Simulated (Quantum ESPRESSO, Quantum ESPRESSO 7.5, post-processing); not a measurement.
# 2H-MoTe2, 2 layers, AA' stacking: a series in the field along the normal

Aim: how the results for 2H-MoTe2, 2 layers, AA' stacking change with the field along the normal.

Main program and level: Quantum ESPRESSO 7.5; plane-wave DFT, PBE, GBRV ultrasoft pseudopotentials (geometry by pw.x at PBE-D3(BJ), GBRV ultrasoft).

This is a report of a sequence of runs, with most program output left out.

## (1) The structure

The cell holds 6 atoms: 4 Te and 2 Mo. Its edges and angles: a = 3.550 Å, b = 3.550 Å, c = 27.748 Å, α = 90.0°, β = 90.0°, γ = 120.0°. It derives from MoTe2. Vacuum lies along c.

Set-up: Cell and atoms are relaxed without a field with a D3(BJ) correction and then held. Sawtooth field with dipole correction, 17 Å of vacuum in the starting cell, Fermi-Dirac smearing of 0.002 Ry; bands along a path at each field.

Members -0.05, 0.1, -0.1, 0.2, -0.2, 0.3 and -0.3 took the same steps and show in the table alone.

## (2) Relaxing cell and ions of the reference

What the set-up leaves free in this member is relaxed.

Input file ref.relax.in:

```
&control
  prefix = 'ref.relax'
  outdir = './out'
  pseudo_dir = './pseudo'
  nstep = 80
  forc_conv_thr = 0.0004
  calculation = 'vc-relax'
  etot_conv_thr = 1e-06
/
&system
  ibrav = 0
  nat = 6
  ntyp = 2
  ecutwfc = 50
  ecutrho = 250
  vdw_corr = 'grimme-d3'
  dftd3_version = 4
  occupations = 'smearing'
  smearing = 'fd'
  degauss = 0.004
/
&electrons
  conv_thr = 1e-09
  mixing_beta = 0.4
  electron_maxstep = 120
  mixing_mode = 'plain'
/
&ions
/
&cell
  cell_dofree = '2Dxy'
  press_conv_thr = 0.3
/
ATOMIC_SPECIES
  Te  127.6000  te_pbe_v1.uspp.F.UPF
  Mo  95.9500  mo_pbe_v1.uspp.F.UPF
CELL_PARAMETERS angstrom
  3.55000000000000 0.00000000000000 0.00000000000000
  -1.77500000000000 3.07439018343476 0.00000000000000
  0.00000000000000 0.00000000000000 27.74820526129667
ATOMIC_POSITIONS crystal
  Te  0.333333333300 0.666666666700 0.306326118030
  Mo  0.000000000000 0.000000000000 0.374332365553
  Te  0.333333333300 0.666666666700 0.442338613077
  Te  0.000000000000 0.000000000000 0.557661386923
  Mo  0.333333333300 0.666666666700 0.625667634447
  Te  0.000000000000 0.000000000000 0.693673881970
K_POINTS automatic
  12 12 1 0 0 0
```

On the command line:

```console
OMP_NUM_THREADS=1 mpirun -n 4 pw.x -nk 4 -in ref.relax.in > ref.relax.out
```

Run time: 23 min. Hardware: 4 MPI ranks of Arm Neoverse V1, shared host; peak memory 1.1 GiB.

The steps of the relaxation:

```
step  energy less that of the first step (eV)  largest force (eV/Å)  volume (Å³)
   1                                   0.0000                0.9856       302.85
   2                                  -0.0894                0.6966       300.73
   3                                  -0.1504                0.3583       298.47
   4                                  -0.1696                0.0276       296.25
   5                                  -0.1698                0.0221       296.48
   6                                  -0.1698                0.0270       296.59
   7                                  -0.1699                0.0285       296.71
   8                                  -0.1700                0.0273       296.88
   9                                  -0.1702                0.0234       297.09
  10                                  -0.1703                0.0161       297.36
  11                                  -0.1704                0.0231       297.69
  12                                  -0.1705                0.0258       297.80
  13                                  -0.1706                0.0271       297.88
  14                                  -0.1708                0.0273       297.92
  15                                  -0.1711                0.0250       297.92
  16                                  -0.1715                0.0198       297.81
  17                                  -0.1717                0.0150       297.55
  18                                  -0.1718                0.0082       297.42
  19                                  -0.1718                0.0006       297.31
  20                                  -0.1718                0.0001       297.30
  21                                  -0.1715                0.0025       297.30
```

```
cell as run  before  after  change
      a (Å)   3.550  3.517  -0.9 %
      b (Å)   3.550  3.517  -0.9 %
```

The atoms that moved most (Å, along periodic axes as changes of fractional coordinates times the final cell, across vacuum about the mean position):

```
atom     dx     dy      dz  length
 Te6  0.000  0.000  -0.109   0.109
 Te1  0.000  0.000   0.109   0.109
 Mo2  0.000  0.000   0.041   0.041
 Mo5  0.000  0.000  -0.041   0.041
 Te3  0.000  0.000  -0.025   0.025
 Te4  0.000  0.000   0.025   0.025
```

Final coordinates:

```cif
data_structure
_symmetry_space_group_name_H-M 'P 1'
_symmetry_Int_Tables_number 1
_cell_length_a 3.5174
_cell_length_b 3.5174
_cell_length_c 27.7482
_cell_angle_alpha 90.000
_cell_angle_beta 90.000
_cell_angle_gamma 120.000
_cell_volume 297.30
loop_
_atom_site_label
_atom_site_type_symbol
_atom_site_fract_x
_atom_site_fract_y
_atom_site_fract_z
_atom_site_occupancy
Te1 Te 0.33333 0.66667 0.31026 1
Mo2 Mo 0.00000 0.00000 0.37581 1
Te3 Te 0.33333 0.66667 0.44145 1
Te4 Te 0.00000 0.00000 0.55855 1
Mo5 Mo 0.33333 0.66667 0.62419 1
Te6 Te 0.00000 0.00000 0.68974 1
```

 The last row is no step: it is a fresh SCF in the final cell with a new plane-wave basis, +0 meV from the row before.

Read from the output:

- free energy: -5237.8076 eV
- Fermi energy: 3.176 eV

## (3) SCF with pw.x, 0 V/Å

The self-consistent run of this member.

Level of this step: plane-wave DFT, PBE, GBRV ultrasoft pseudopotentials (Quantum ESPRESSO 7.5).

Input file m0.scf.in:

```
&control
  prefix = 'm0.scf'
  outdir = './out'
  pseudo_dir = './pseudo'
  calculation = 'scf'
  tprnfor = .true.
  tefield = .true.
  dipfield = .true.
/
&system
  ibrav = 0
  nat = 6
  ntyp = 2
  ecutwfc = 40
  ecutrho = 200
  occupations = 'smearing'
  smearing = 'fd'
  degauss = 0.002
  edir = 3
  emaxpos = 0.97
  eopreg = 0.04
  eamp = 0.0
  nbnd = 32
/
&electrons
  conv_thr = 1e-09
  mixing_beta = 0.4
  electron_maxstep = 120
  mixing_mode = 'plain'
/
ATOMIC_SPECIES
  Te  127.6000  te_pbe_v1.uspp.F.UPF
  Mo  95.9500  mo_pbe_v1.uspp.F.UPF
CELL_PARAMETERS angstrom
  3.51735998500000 0.00000000000000 0.00000000000000
  -1.75867999300000 3.04612310200000 0.00000000000000
  0.00000000000000 0.00000000000000 27.74820526100000
ATOMIC_POSITIONS crystal
  Te  0.333333333300 0.666666666700 0.310259039400
  Mo  0.000000000000 0.000000000000 0.375807444800
  Te  0.333333333300 0.666666666700 0.441448365900
  Te  0.000000000000 0.000000000000 0.558551634100
  Mo  0.333333333300 0.666666666700 0.624192555200
  Te  0.000000000000 0.000000000000 0.689740960600
K_POINTS automatic
  12 12 1 0 0 0
```

On the command line:

```console
OMP_NUM_THREADS=1 mpirun -n 4 pw.x -nk 4 -in m0.scf.in > m0.scf.out
```

The job ended after 3.7 min (4 MPI ranks; peak memory 0.86 GiB).

Numbers from this step:

* free energy: -5235.0900 eV
* Fermi energy: 3.189 eV
* dipole along the normal: -2.08e-5 e·Å
* valence top, on the run's zero: 2.786 eV
* conduction bottom, on the run's zero: 3.646 eV
* gap by band count: 0.8601 eV

## (4) Electrostatic potential, 0 V/Å

plot_num = 11 writes the bare and Hartree potential, from which vacuum levels or, in a crystal, the mean potential are read.

Input file m0.pot.in:

```
&inputpp
  prefix = 'm0.scf'
  outdir = './out'
  filplot = 'm0.pot.dat'
  plot_num = 11
/
```

On the command line:

```console
OMP_NUM_THREADS=1 mpirun -n 4 pp.x -in m0.pot.in > m0.pot.out
```

The job ended after 1.1 s (4 MPI ranks; peak memory 0.11 GiB; 3.9 s of CPU time).

This step gave:

* slope of the potential above: 1.22e-4 eV/Å
* upper vacuum line continued to the top atoms, over the valence top: 4.658 eV
* slope of the potential below: -9.11e-5 eV/Å
* lower vacuum line continued to the bottom atoms, over the valence top: 4.658 eV
* vacuum level at the upper face over the valence top of the mesh: 4.658 eV
* vacuum level at the lower face over the valence top of the mesh: 4.658 eV

The potential energy, planar mean oscillates, so the rows of the table below give means over windows of 1 Å about each position, cut where the curve ends. Its maxima inside the range that stand out by 2 % of the span (Å: eV): 8.6: 21.7, 12.3: 21.8, 13.9: 3.31, 15.5: 21.8, 19.2: 21.7. Its minima: 7.6: 0.690, 10.4: -21.6, 13.2: 0.524, 14.6: 0.524, 17.3: -21.6, 20.1: 0.691.

Electrostatic potential energy of an electron, with the sawtooth; zero at the highest filled level of the SCF mesh. Table of potential energy, planar mean by z; means over each step:

```
z (Å)  potential energy, planar mean (eV)
    0                                4.66
    1                                4.66
    2                                4.66
    3                                4.66
    4                                4.66
    5                                4.65
    6                                4.59
    7                                3.62
    8                                8.43
    9                                11.9
   10                               -12.8
   11                               -9.92
   12                                14.9
   13                                5.86
   14                                2.65
   15                                10.6
   16                                9.17
   17                               -14.6
   18                               -7.53
   19                                16.5
   20                                4.40
   21                                4.14
   22                                4.62
   23                                4.66
   24                                4.66
   25                                4.66
   26                                4.66
   27                                4.66
```

## (5) Bands along a path, 0 V/Å

Bands along a path place the edges.

m0.bands.in is the input of step 3 with these lines changed:

```diff
@@ -1,7 +1,6 @@
 &control
-  prefix = 'm0.scf'
+  prefix = 'm0.bands'
   outdir = './out'
   pseudo_dir = './pseudo'
-  calculation = 'scf'
-  tprnfor = .true.
+  calculation = 'bands'
   tefield = .true.
@@ -25,6 +24,6 @@
 &electrons
-  conv_thr = 1e-09
+  conv_thr = 1e-07
   mixing_beta = 0.4
   electron_maxstep = 120
-  mixing_mode = 'plain'
+  mixing_mode = 'local-TF'
 /
@@ -44,3 +43,7 @@
   Te  0.000000000000 0.000000000000 0.689740960600
-K_POINTS automatic
-  12 12 1 0 0 0
+K_POINTS crystal_b
+4
+  0.0000000000 0.0000000000 0.0000000000 10
+  0.5000000000 0.0000000000 0.0000000000 10
+  0.3333333333 0.3333333333 0.0000000000 10
+  0.0000000000 0.0000000000 0.0000000000 1
```

On the command line:

```console
cp -r out/m0.scf.save out/m0.bands.save
cp out/m0.scf.xml out/m0.bands.xml
OMP_NUM_THREADS=1 mpirun -n 4 pw.x -nk 4 -in m0.bands.in > m0.bands.out
```

Wall time 53 s (4 MPI ranks); peak memory 0.45 GiB.

Read from the output:

| Property | Result |
| --- | --- |
| conduction bottom, on the run's zero | 3.594 eV |
| gap by band count | 0.8086 eV |

Band numbers count within the set of bands kept for display. Electronic bands along the path, in eV, zero at the highest filled level of the SCF mesh; v1 is the highest filled band, c1 the lowest empty one:

```
  point     v4     v3     v2     v1    c1    c2    c3    c4
      Γ  -0.99  -0.99  -0.85   0.00  2.87  2.87  2.97  2.97
halfway  -1.16  -1.11  -1.02  -0.90  1.22  1.50  1.88  1.96
      M  -0.98  -0.94  -0.52  -0.34  1.30  1.34  1.50  1.70
halfway  -1.98  -1.78  -0.43  -0.28  1.24  1.32  1.73  1.91
      K  -1.95  -1.95  -0.24  -0.09  1.01  1.01  1.26  1.85
halfway  -1.12  -1.01  -0.76  -0.68  0.90  1.30  1.61  1.67
      Γ  -0.99  -0.99  -0.85   0.00  2.87  2.87  2.97  2.97
```

Along this path the valence top lies at Γ and the conduction bottom between K and Γ.

## (6) Self-consistent run, 0.05 V/Å

m1.scf.in is the input of step 3 with these lines changed:

```diff
@@ -1,3 +1,3 @@
 &control
-  prefix = 'm0.scf'
+  prefix = 'm1.scf'
   outdir = './out'
@@ -21,3 +21,3 @@
   eopreg = 0.04
-  eamp = 0.0
+  eamp = 0.00097235
   nbnd = 32
@@ -29,2 +29,3 @@
   mixing_mode = 'plain'
+  startingpot = 'file'
 /
```

On the command line:

```console
cp -r out/m0.scf.save out/m1.scf.save
OMP_NUM_THREADS=1 mpirun -n 4 pw.x -nk 4 -in m1.scf.in > m1.scf.out
```

Wall time 3.5 min (4 MPI ranks); peak memory 0.84 GiB.

Numbers from this step:

```
free energy                          : -5235.0910 eV
Fermi energy                         : 3.196 eV
dipole along the normal              : 0.03758 e·Å
valence top, on the run's zero       : 2.793 eV
conduction bottom, on the run's zero : 3.653 eV
gap by band count                    : 0.8596 eV
```

## (7) Ground state, 0.4 V/Å

m9.scf.in is the input of step 6 with these lines changed:

```diff
@@ -1,3 +1,3 @@
 &control
-  prefix = 'm1.scf'
+  prefix = 'm9.scf'
   outdir = './out'
@@ -21,3 +21,3 @@
   eopreg = 0.04
-  eamp = 0.00097235
+  eamp = 0.00777876
   nbnd = 32
```

On the command line:

```console
cp -r out/m0.scf.save out/m9.scf.save
OMP_NUM_THREADS=1 mpirun -n 4 pw.x -nk 4 -in m9.scf.in > m9.scf.out
```

The job ended after 6.6 min (4 MPI ranks; peak memory 0.95 GiB; 26 min of CPU time).

This step gave:

* free energy: -5235.1502 eV
* Fermi energy: 3.235 eV
* dipole along the normal: 0.3009 e·Å
* valence top, on the run's zero: 2.846 eV
* conduction bottom, on the run's zero: 3.674 eV
* gap by band count: 0.8285 eV

## (8) Ground state, -0.4 V/Å

m10.scf.in is the input of step 7 with these lines changed:

```diff
@@ -1,3 +1,3 @@
 &control
-  prefix = 'm9.scf'
+  prefix = 'm10.scf'
   outdir = './out'
@@ -21,3 +21,3 @@
   eopreg = 0.04
-  eamp = 0.00777876
+  eamp = -0.00777876
   nbnd = 32
```

On the command line:

```console
cp -r out/m0.scf.save out/m10.scf.save
OMP_NUM_THREADS=1 mpirun -n 4 pw.x -nk 4 -in m10.scf.in > m10.scf.out
```

Run time: 6.7 min. Hardware: 4 MPI ranks; peak memory 0.89 GiB.

This step gave:

| Item | Value |
| --- | --- |
| Fermi energy | 3.115 eV |
| dipole along the normal | -0.3010 e·Å |
| valence top, on the run's zero | 2.726 eV |
| conduction bottom, on the run's zero | 3.554 eV |
| gap by band count | 0.8284 eV |

## (9) The series side by side

The series in one table, energies over the lowest:

```
the field along the normal  dipole (e Å)  gap along the path (eV)  upper vacuum line at the top atoms, over the zero (eV)  lower vacuum line at the bottom atoms, over the zero (eV)  energy (eV)
                  -0.4 V/Å        -0.301                   0.7775                                                     5.1                                                      4.231       0.0000
                  -0.3 V/Å       -0.2255                   0.7906                                                   4.986                                                      4.337       0.0263
                  -0.2 V/Å       -0.1503                   0.8004                                                   4.875                                                      4.444       0.0451
                  -0.1 V/Å      -0.07526                   0.8066                                                   4.767                                                      4.549       0.0564
                 -0.05 V/Å      -0.03758                    0.808                                                   4.712                                                      4.604       0.0592
                     0 V/Å    -2.082e-05                   0.8086                                                   4.658                                                      4.658       0.0602
                  0.05 V/Å       0.03758                    0.808                                                   4.604                                                      4.712       0.0592
                   0.1 V/Å       0.07524                   0.8065                                                   4.549                                                      4.767       0.0564
                   0.2 V/Å        0.1505                   0.8006                                                   4.442                                                      4.877       0.0451
                   0.3 V/Å        0.2256                   0.7907                                                   4.337                                                      4.987       0.0263
                   0.4 V/Å        0.3009                   0.7772                                                   4.231                                                        5.1       0.0000
```

## (10) By hand

4πα/A = 180.95 × 0.7523 e Å²/V / 10.714 Å² = 12.71 Å.

In linear response the energy changes by −(p₀ + p)E/2: at 0.2 V/Å, −(-0.0000 + 0.1505) × 0.2/2 = -0.0150 eV; the runs give -0.0150 eV.

## (11) What came out

| Property | Result |
| --- | --- |
| 4πα/A from the weak fields | 12.71 Å |
| gap along the path, at -0.4 V/Å and at 0.4 V/Å | 0.78, 0.78 eV |
| upper vacuum line at the top atoms, over the zero, at -0.4 V/Å and at 0.4 V/Å | 5.10, 4.23 eV |
| lower vacuum line at the bottom atoms, over the zero, at -0.4 V/Å and at 0.4 V/Å | 4.23, 5.10 eV |

What this shows: The series holds 11 members; 4πα/A from the weak fields: 12.71 Å (PBE, GBRV ultrasoft). The strongest fields leave the weak-field line by 0.1 % of the induced dipole. From -0.4 V/Å to 0.4 V/Å the gap along the path goes from 0.78 to 0.78 eV by way of 0.81 at 0 V/Å. From -0.4 V/Å to 0.4 V/Å the upper vacuum line at the top atoms, over the zero falls from 5.10 to 4.23 eV. From -0.4 V/Å to 0.4 V/Å the lower vacuum line at the bottom atoms, over the zero rises from 4.23 to 5.10 eV. Ions are held; semilocal gaps are too small; in strong fields empty levels can belong to the vacuum; one stacking.

[Logs are printed without paths, hosts, clocks, repeated set-up lines and the standing remarks that a program may print on its own settings, such as how far it seeks lower states.]

[Hosts, paths, dates, database ids (printed as entryN), source tags and the programs' standing remarks are cut or masked in the printed files.]

[Maps of the electrostatic potential energy from the unnamed code leave out the sawtooth potential of an applied field or a dipole correction, so their vacuum need not be flat; planar profiles and work functions include it.]
